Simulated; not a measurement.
## The Ga2Se2 bilayer (AB) between two gates

Aim: screening and gap of the neutral Ga2Se2 bilayer (AB) between oppositely charged gates.

Main program and level: unnamed code; plane-wave DFT, PBE-D3(BJ), built-in PAW (set soft_1); PAW set soft_1, in the first sound run; inputs show where later runs differ.

Most raw output is cut from this account.

**1. Set-up**

The cell holds 8 atoms: 4 Se and 4 Ga. Cell: a = 3.822 Å, b = 3.822 Å, c = 55.438 Å, α = 90.0°, β = 90.0°, γ = 120.0°. Regions: layer 1: Ga2Se2, 4 atoms (2 Se and 2 Ga); layer 2: Ga2Se2, 4 atoms (2 Se and 2 Ga). Vacuum lies along c.

**2. Relaxing the slab**

The starting cell is a guess, so the in-plane lattice and the atoms are relaxed first, with the slab cut off from its images along the normal.

File input.yaml:

```yaml
crystal:
  lattice:
    - [3.822, 0.0, 0.0]
    - [-1.911, 3.3099490933, 0.0]
    - [0.0, 0.0, 55.4382099543]
  atoms:
    - { symbol: Se, position: [0.3333333333, 0.6666666667, 0.3896229697] }
    - { symbol: Ga, position: [0.0, 0.0, 0.4088254745] }
    - { symbol: Ga, position: [0.0, 0.0, 0.4528384396] }
    - { symbol: Se, position: [0.3333333333, 0.6666666667, 0.4720409443] }
    - { symbol: Se, position: [0.6666666667, 0.3333333333, 0.5279590557] }
    - { symbol: Ga, position: [0.3333333333, 0.6666666667, 0.5471615604] }
    - { symbol: Ga, position: [0.3333333333, 0.6666666667, 0.5911745255] }
    - { symbol: Se, position: [0.6666666667, 0.3333333333, 0.6103770303] }
  periodic: [true, true, false]
kpoints:
  mp_grid: { grid: [12, 12, 1] }
hamiltonian:
  xc: pbe
  dispersion: d3bj
  pseudopotentials: { kind: paw, paw: { folder: soft_1 } }
scf:
  occupations: { method: fermi_dirac, width: 0.05 }
  convergence: { dr2_threshold: 1.0e-09 }
relax:
  f_tol: 0.004
  max_steps: 90
  cell: {}
output:
  write_potential: true
  write_density: true
  volumetric_format: npy
```

Started as:

```console
$ dft run input.yaml --threads 4 --pin off --max-ram 16384MiB --backend cpu --events-out ev --progress --plain --runs-dir out
```

Wall time 4.1 min (4 threads of Arm Neoverse V1, shared host); peak memory 1.7 GiB; 16 min of CPU time.

The steps of the relaxation:

```tsv
step	energy less that of the first step (eV)	largest force component (eV/Å)	volume (Å³)
1	0.0000	0.6801	701.33
2	-0.1003	0.4335	677.01
3	-0.1468	0.0600	684.37
4	-0.1480	0.0161	683.97
5	-0.1480	0.0309	682.53
6	-0.1482	0.0053	683.15
7	-0.1482	0.0002	682.78
8*	-0.1473	0.0003	682.78
```

Relaxation steps marked * repeat the geometry before them on a plane-wave basis chosen anew for their cell, so energy and pressure can jump there. Relaxation step 5 was tried and not accepted.

Forces are held to the 6 operations that the run works with; a distortion that breaks them can't arise in this run.

```tsv
cell as run	before	after	change
a (Å)	3.822	3.771	-1.3 %
b (Å)	3.822	3.771	-1.3 %
```

The atoms that moved most (Å, along periodic axes as changes of fractional coordinates times the final cell, across vacuum about the mean position):

```tsv
atom	dx	dy	dz	length
Se8	0.000	0.000	0.259	0.259
Se1	0.000	0.000	-0.259	0.259
Ga7	0.000	0.000	0.143	0.143
Ga2	0.000	0.000	-0.142	0.142
Ga6	0.000	0.000	0.138	0.138
Ga3	0.000	0.000	-0.137	0.137
Se4	0.000	0.000	-0.025	0.025
Se5	0.000	0.000	0.024	0.024
```

The lattice constant a goes from 3.822 to 3.771 Å.

**3. Gated layer, displacement field 0**

The slab is cut off from its images along the normal. Two sheets of opposite charge stand for the gates, so the stack stays neutral in a displacement field; barriers ahead of the sheets keep electrons from leaking to them. The uncharged case sets the zero.

The cell differs from the one that the last finished run ended in (c 55.438 → 54.956 Å).

File input.yaml:

```yaml
crystal:
  lattice:
    - [3.7711313932, 0.0, 0.0]
    - [-1.8855656966, 3.2658955875, 0.0]
    - [0.0, 0.0, 54.9559129146]
  atoms:
    - { symbol: Se, position: [0.3333333333, 0.6666666667, 0.3839441269] }
    - { symbol: Ga, position: [0.0, 0.0, 0.4054308597] }
    - { symbol: Ga, position: [0.0, 0.0, 0.449920689] }
    - { symbol: Se, position: [0.3333333333, 0.6666666667, 0.4713407153] }
    - { symbol: Se, position: [0.6666666667, 0.3333333333, 0.5286397999] }
    - { symbol: Ga, position: [0.3333333333, 0.6666666667, 0.5500816698] }
    - { symbol: Ga, position: [0.3333333333, 0.6666666667, 0.5945696117] }
    - { symbol: Se, position: [0.6666666667, 0.3333333333, 0.6160558731] }
  periodic: [true, true, false]
  symmetry: { detect: true }
kpoints:
  mp_grid: { grid: [24, 24, 1] }
  band_path:
    path: [[0, 0, 0], [0.5, 0, 0], [0.33333333, 0.33333333, 0], [0, 0, 0]]
    npoints: 16
hamiltonian:
  xc: pbe
  dispersion: d3bj
  pseudopotentials: { kind: paw, paw: { folder: soft_1 } }
scf:
  occupations: { method: fermi_dirac, width: 0.02585 }
  convergence: { dr2_threshold: 1.0e-10 }
output:
  forces: true
  eigenvalues: true
  dos: { projected: true, e_range: [-3, 3], de: 0.01 }
  write_potential: true
  write_density: true
  volumetric_format: npy
  elf: true
external_charges:
  - { charge: 0, barrier: 10, axis: 3, height: 37.356, sigma: 0.25 }
  - { charge: 0, barrier: 10, axis: 3, height: 17.6, sigma: 0.25 }
```

It took 3.7 min on 4 threads; peak memory 2.9 GiB.

Numbers from this step:

```
gap on the k-mesh                                                                   : 1.505 eV
gap along the path                                                                  : 1.505 eV
smallest direct gap along the path                                                  : 1.554 eV
gap, the smaller of path and mesh                                                   : 1.505 eV
potential beyond the upper barrier and gate, less the barrier, from the Fermi level : 4.604 eV
```

Running mean over a fixed 2.8 Å (it still follows the layers) of the planar mean; beyond a gate it holds the 10 eV model barrier. Table of electron's electrostatic potential energy less the Fermi level by z:

```tsv
z (Å)	electron's electrostatic potential energy less the Fermi level (eV)
4	14.6
5	14.6
6	14.6
7	14.6
8	14.6
9	14.6
10	14.6
11	14.6
12	14.6
13	14.6
14	14.6
15	14.6
16	14.5
17	11.8
18	8.16
19	4.34
20	1.41
21	-1.12
22	-1.64
23	-0.239
24	-0.241
25	-1.66
26	-1.19
27	0.640
28	0.571
29	-1.25
30	-1.62
31	-0.167
32	-0.353
33	-1.72
34	-1.09
35	1.54
36	4.47
37	8.30
38	11.9
39	14.5
40	14.6
41	14.6
42	14.6
43	14.6
44	14.6
45	14.6
46	14.6
47	14.6
48	14.6
49	14.6
50	14.6
```

The density of states has structure finer than the step of the table below, so its rows give means over 0.2 eV, whole bins alone (the curve runs from -3 to 2.7 eV). Peaks (eV: height): -2.92: 13.0, -2.67: 14.3, -2.44: 10.4, -2.34: 9.35, -1.38: 9.84, -0.80: 5.88, 2.19: 10.4.

Density of states against energy, zero at the Fermi level of the run, which the smearing sets inside the gap; means over each step:

```tsv
energy (eV)	density of states (states/eV a cell)
-2.8	9.30
-2.6	9.14
-2.4	7.57
-2.2	5.41
-2.0	4.47
-1.8	3.79
-1.6	2.58
-1.4	3.50
-1.2	0.802
-1.0	0.909
-0.8	1.13
-0.6	0
-0.4	0
-0.2	0
0.0	0
0.2	0
0.4	0
0.6	0
0.8	0.0664
1.0	1.15
1.2	2.00
1.4	4.47
1.6	6.98
1.8	6.75
2.0	7.31
2.2	7.20
2.4	3.30
2.6	0.625
```

Projected DOS per atom over height of the atomic layer and energy from the Fermi level. Layers: Se Ga Ga Se Se Ga Ga Se from below.

Ten even steps from '_' (0.00 states/eV) to '@' (2.17 states/eV), each cell a mean:
```
__..____________
::----::..----..
--++++----++++--
::====----====--
::----::::--==::
......__........
__________..____
________________
________________
________________
________________
________________
________________
________________
________________
::____::::____::
::____::::____::
--....----....--
--....----....--
++::::++++::::**
@@::::%%%%::..**
%%::::####::::@@
```
Columns: height of the atomic layer (Å) from 21.1 to 33.9 (not evenly spaced); rows upwards: energy from the Fermi level (eV) from -2.98 to 2.67.

The electronic bands at the labelled points (eV, zero at the Fermi level of the run, which the smearing sets inside the gap):

```tsv
point	band 55	band 56	band 57	band 58	band 59	band 60	band 61	band 62
Γ	-1.62	-1.57	-1.57	-0.85	0.71	1.26	1.82	1.85
halfway	-2.31	-2.23	-1.46	-1.19	1.54	1.72	1.88	2.02
M	-2.84	-2.74	-2.49	-2.36	0.91	1.00	1.29	1.39
halfway	-2.84	-2.68	-2.46	-2.38	1.57	1.68	1.80	1.98
K	-2.82	-2.72	-2.60	-2.46	1.34	1.43	2.16	2.20
halfway	-2.86	-2.81	-1.47	-1.31	2.22	2.30	2.35	2.47
Γ	-1.62	-1.57	-1.57	-0.85	0.71	1.26	1.82	1.85
```

Electrostatic potential energy in the ca plane at fractional y = 0.667, with atoms of Se and Ga within 0.2 Å of it. With pseudopotentials it is smooth inside the atoms' cores, unlike the true potential.

Ten even steps from '0' (-22 eV) to '9' (10 eV), each cell a mean:
```
99999999999876666666554444555444455666665544
99999999999876666666654334555433456666665433
99999999999876666666555444555544455666665544
99999999999876666654334555565555433456666554
99999999999876666641001456666654100135666654
99999999999876666520550256666652045115666652
99999999999876666512881156666652089305666652
99999999999876666520330256666653034015666652
99999999999876666641001455666654200146666654
99999999999876666665444455565554444556666555
```
Columns run along c (16.0 Å, from fractional 0.25 to 0.54 of the cell; values clipped at the 3rd and 97th percentile), rows up along a (3.8 Å). Atoms in or near the plane, at fractional coordinates: Se at (0.38, 0.33), Se at (0.47, 0.33).

ELF in the ca plane at fractional y = 0.667, with atoms of Se and Ga within 0.2 Å of it. It is the smooth field of the valence electrons, not physical close to the nuclei.

Ten even steps from '0' (0.00) to '9' (0.87), each cell a mean:
```
00000000000000000012333323454322333210036777
00000000000000000000122223454322221000047877
00000000000000000123444323444323444320026777
00000000000000024677887642222235788763013566
00000000000000247899888752101257888997101233
00000000000001368998447762000257744899400122
00000000000001368997216762000257622799500012
00000000000001358998557762000257755899300122
00000000000000146899888752101247888996101234
00000000000000013567777532222235777752013566
```
Columns run along c (16.0 Å, from fractional 0.25 to 0.54 of the cell), rows up along a (3.8 Å). Atoms in or near the plane, at fractional coordinates: Se at (0.38, 0.33), Se at (0.47, 0.33).

Valence density in the ca plane at fractional y = 0.667, with atoms of Se and Ga within 0.2 Å of it. It is the smooth field of the valence electrons, not physical close to the nuclei.

Values in e/Å³, 6 rows by 16 columns, each cell a mean:
```
 0  0  0  0  0  0  0  0  0  0  0  0  0  0  0  0
 0  0  0  0  0  0  0  0  0  0  0  0  0  0  0  0
 0  0  0  0  0  0  0  1  0  0  0  0  1  0  0  0
 0  0  0  0  0  0  0 18  1  0  0  1 18  1  0  0
 0  0  0  0  0  0  0  9  1  0  0  1  9  0  0  0
 0  0  0  0  0  0  0  0  0  0  0  0  0  0  0  0
```
Columns run along c (16.0 Å, from fractional 0.25 to 0.54 of the cell), rows up along a (3.8 Å). Atoms in or near the plane, at fractional coordinates: Se at (0.38, 0.33), Se at (0.47, 0.33).

The gap, the smaller of path and mesh, is 1.505 eV.

**4. Gated layer, displacement field 0.905 V/nm**

input.yaml, as its differences from that of step 3:

```diff
@@ -31,3 +31,2 @@
   eigenvalues: true
-  dos: { projected: true, e_range: [-3, 3], de: 0.01 }
   write_potential: true
@@ -35,5 +34,6 @@
   volumetric_format: npy
-  elf: true
 external_charges:
   - { charge: 0, barrier: 10, axis: 3, height: 37.356, sigma: 0.25 }
+  - { charge: -0.006158, axis: 3, height: 38.856, sigma: 0.5 }
   - { charge: 0, barrier: 10, axis: 3, height: 17.6, sigma: 0.25 }
+  - { charge: 0.006158, axis: 3, height: 16.1, sigma: 0.5 }
```

It took 3.5 min on 4 threads; peak memory 2.5 GiB.

Numbers from this step:

```yaml
gap_on_the_k_mesh: 1.498 eV
gap_along_the_path: 1.499 eV
smallest_direct_gap_along_the_path: 1.547 eV
gap_the_smaller_of_path_and_mesh: 1.498 eV
potential_beyond_the_upper_barrier_and_gate_less_the_barrier_from_the_fermi_level: 5.023 eV
```

The electronic bands at the labelled points (eV, zero at the Fermi level of the run, which the smearing sets inside the gap):

```tsv
point	band 55	band 56	band 57	band 58	band 59	band 60	band 61	band 62
Γ	-1.63	-1.55	-1.55	-0.84	0.71	1.26	1.79	1.88
halfway	-2.32	-2.21	-1.46	-1.19	1.54	1.72	1.88	2.03
M	-2.85	-2.73	-2.46	-2.38	0.90	1.01	1.27	1.41
halfway	-2.83	-2.69	-2.44	-2.38	1.55	1.73	1.75	2.00
K	-2.82	-2.77	-2.55	-2.46	1.38	1.39	2.15	2.21
halfway	-2.84	-2.81	-1.47	-1.30	2.22	2.28	2.38	2.47
Γ	-1.63	-1.55	-1.55	-0.84	0.71	1.26	1.79	1.88
```

The gap, the smaller of path and mesh, is 1.498 eV.

**5. Gated layer, displacement field 1.81 V/nm**

input.yaml, as its differences from that of step 4:

```diff
@@ -36,4 +36,4 @@
   - { charge: 0, barrier: 10, axis: 3, height: 37.356, sigma: 0.25 }
-  - { charge: -0.006158, axis: 3, height: 38.856, sigma: 0.5 }
+  - { charge: -0.012316, axis: 3, height: 38.856, sigma: 0.5 }
   - { charge: 0, barrier: 10, axis: 3, height: 17.6, sigma: 0.25 }
-  - { charge: 0.006158, axis: 3, height: 16.1, sigma: 0.5 }
+  - { charge: 0.012316, axis: 3, height: 16.1, sigma: 0.5 }
```

Wall time 3.8 min (4 threads); peak memory 2.5 GiB; 15 min of CPU time.

The gap, the smaller of path and mesh, is 1.475 eV.

**6. Gated layer, displacement field 2.71 V/nm**

input.yaml, as its differences from that of step 5:

```diff
@@ -36,4 +36,4 @@
   - { charge: 0, barrier: 10, axis: 3, height: 37.356, sigma: 0.25 }
-  - { charge: -0.012316, axis: 3, height: 38.856, sigma: 0.5 }
+  - { charge: -0.018474, axis: 3, height: 38.856, sigma: 0.5 }
   - { charge: 0, barrier: 10, axis: 3, height: 17.6, sigma: 0.25 }
-  - { charge: 0.012316, axis: 3, height: 16.1, sigma: 0.5 }
+  - { charge: 0.018474, axis: 3, height: 16.1, sigma: 0.5 }
```

Elapsed: 3.6 min, on 4 threads; peak memory 2.5 GiB; 14 min of CPU time.

Electronic bands along the path, in eV, zero at the Fermi level of the run, which the smearing sets inside the gap:

```tsv
point	band 55	band 56	band 57	band 58	band 59	band 60	band 61	band 62
Γ	-1.59	-1.43	-1.43	-0.82	0.67	1.30	1.70	1.98
halfway	-2.31	-2.11	-1.51	-1.13	1.48	1.69	1.90	2.10
M	-2.86	-2.63	-2.47	-2.31	0.87	0.97	1.29	1.48
halfway	-2.86	-2.72	-2.43	-2.30	1.49	1.66	1.83	2.06
K	-2.87	-2.86	-2.43	-2.43	1.28	1.47	2.07	2.31
halfway	-2.79	-2.72	-1.54	-1.23	2.14	2.21	2.47	2.54
Γ	-1.59	-1.43	-1.43	-0.82	0.67	1.30	1.70	1.98
```

The gap, the smaller of path and mesh, is 1.438 eV.

**7. Gated layer, displacement field 3.62 V/nm**

input.yaml, as its differences from that of step 6:

```diff
@@ -31,2 +31,3 @@
   eigenvalues: true
+  dos: { projected: true, e_range: [-3, 3], de: 0.01 }
   write_potential: true
@@ -34,6 +35,7 @@
   volumetric_format: npy
+  elf: true
 external_charges:
   - { charge: 0, barrier: 10, axis: 3, height: 37.356, sigma: 0.25 }
-  - { charge: -0.018474, axis: 3, height: 38.856, sigma: 0.5 }
+  - { charge: -0.024632, axis: 3, height: 38.856, sigma: 0.5 }
   - { charge: 0, barrier: 10, axis: 3, height: 17.6, sigma: 0.25 }
-  - { charge: 0.018474, axis: 3, height: 16.1, sigma: 0.5 }
+  - { charge: 0.024632, axis: 3, height: 16.1, sigma: 0.5 }
```

Run time: 4 min. Hardware: 4 threads; peak memory 2.9 GiB; 16 min of CPU time.

The gap, the smaller of path and mesh, is 1.389 eV.

**8. Gated layer, displacement field -1.81 V/nm**

input.yaml, as its differences from that of step 7:

```diff
@@ -38,4 +38,4 @@
   - { charge: 0, barrier: 10, axis: 3, height: 37.356, sigma: 0.25 }
-  - { charge: -0.024632, axis: 3, height: 38.856, sigma: 0.5 }
+  - { charge: 0.012316, axis: 3, height: 38.856, sigma: 0.5 }
   - { charge: 0, barrier: 10, axis: 3, height: 17.6, sigma: 0.25 }
-  - { charge: 0.024632, axis: 3, height: 16.1, sigma: 0.5 }
+  - { charge: -0.012316, axis: 3, height: 16.1, sigma: 0.5 }
```

Run time: 3.6 min. Hardware: 4 threads; peak memory 2.9 GiB.

(Part 1 of 2 ends here.)

[Logs are printed without paths, hosts, clocks, repeated set-up lines and the standing remarks that a program may print on its own settings, such as how far it seeks lower states.]

[Hosts, paths, dates, database ids (printed as entryN), source tags and the programs' standing remarks are cut or masked in the printed files.]

[Maps of the electrostatic potential energy from the program leave out the sawtooth potential of an applied field or a dipole correction, so their vacuum need not be flat; planar profiles and work functions include it.]
